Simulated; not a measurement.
# WGe2N4 bilayer, AB: dipole of the cell against applied field, fitted and tested on a withheld row

System: WGe2N4 bilayer, AB, 8 N, 4 Ge and 2 W in the cell. Cell as run: a = 2.997, b = 2.997, c = 35.745 Å, angles 90.0, 90.0, 120.0°, 14 atoms. From the study “WGe2N4 bilayer (AB) in a perpendicular field”.

Method: plane-wave DFT, PBE-D3(BJ), built-in PAW; response to a field along the normal, atoms held. The program's warnings: vacuum below Fermi and xc potential rough in thin density. Semilocal functionals give gaps that are too small, and excitons are not included. The field series itself is without spin-orbit coupling. The outer anions sit over the metal atoms, one of several polytypes of such layers and not the lowest for every compound.

Results; the value marked ? is withheld:

```
applied field (V/Å)  dipole of the cell (e·Å)
               -0.3                   -0.2093
               -0.1                         ?
                  0                    0.0046
                0.1                    0.0759
                0.5                    0.3615
```

**Question.** What dipole of the cell should the row at applied field = -0.1 V/Å hold? Fit a suitable law to the other rows.

**Law.** In a weak field the induced dipole is proportional to the field, so the points should lie on a straight line whose intercept is the permanent dipole. In symbols, p = c0 + c1 F, with dipole of the cell in e·Å.

**Fit.** Least squares on 4 rows: the means are 0.075 for F and 0.058175 for the value; the sums about the means are Sxx = 0.3275 and Sxy = 0.233677. So c1 = Sxy/Sxx = 0.713519 and c0 = 0.058175 − c1 × 0.075 = 0.0046611.

```
applied field (V/Å)  computed       fit  computed − fit
               -0.3   -0.2093  -0.20939         0.00009
                  0    0.0046   0.00466        -0.00006
                0.1    0.0759   0.07601        -0.00011
                0.5    0.3615   0.36142         0.00008
```

The slope, 0.714 e Å²/V, is the response of the cell; times 14.40 eV Å it is a polarisability volume α of 10.3 Å³. Over the cell's area of 7.781 Å², 4πα/A = 16.6 Å, which in a slab model is d (1 − 1/ε).

**Prediction.** At applied field = -0.1 V/Å the law predicts -0.06669 e·Å. The computed value is -0.0666 e·Å, 0.00009 above the prediction. The row lies between fitted rows, so this is an interpolation. The miss is about equal to the rms residual of the fit, 0.00009.

Measured cost of this study's runs, whether or not they are used above (PBE-D3(BJ), Ge2WN4, 14 atoms, k-mesh 18×18×1, cutoff 420 eV), all on 8 threads of Intel Xeon Platinum 8581C at 2.10GHz (Emerald Rapids), shared host:

| run | runs | wall time |
| --- | --- | --- |
| SCF, bands and DOS | 2 | 28 to 33 s each |
| SCF and bands | 3 | 14 to 17 s each |

[Logs are printed without paths, hosts, clocks, repeated set-up lines and the standing remarks that a program may print on its own settings, such as how far it seeks lower states.]

[Hosts, paths, dates, database ids (printed as entryN), source tags and the programs' standing remarks are cut or masked in the printed files.]

[Maps of the electrostatic potential energy from the program leave out the sawtooth potential of an applied field or a dipole correction, so their vacuum need not be flat; planar profiles and work functions include it.]
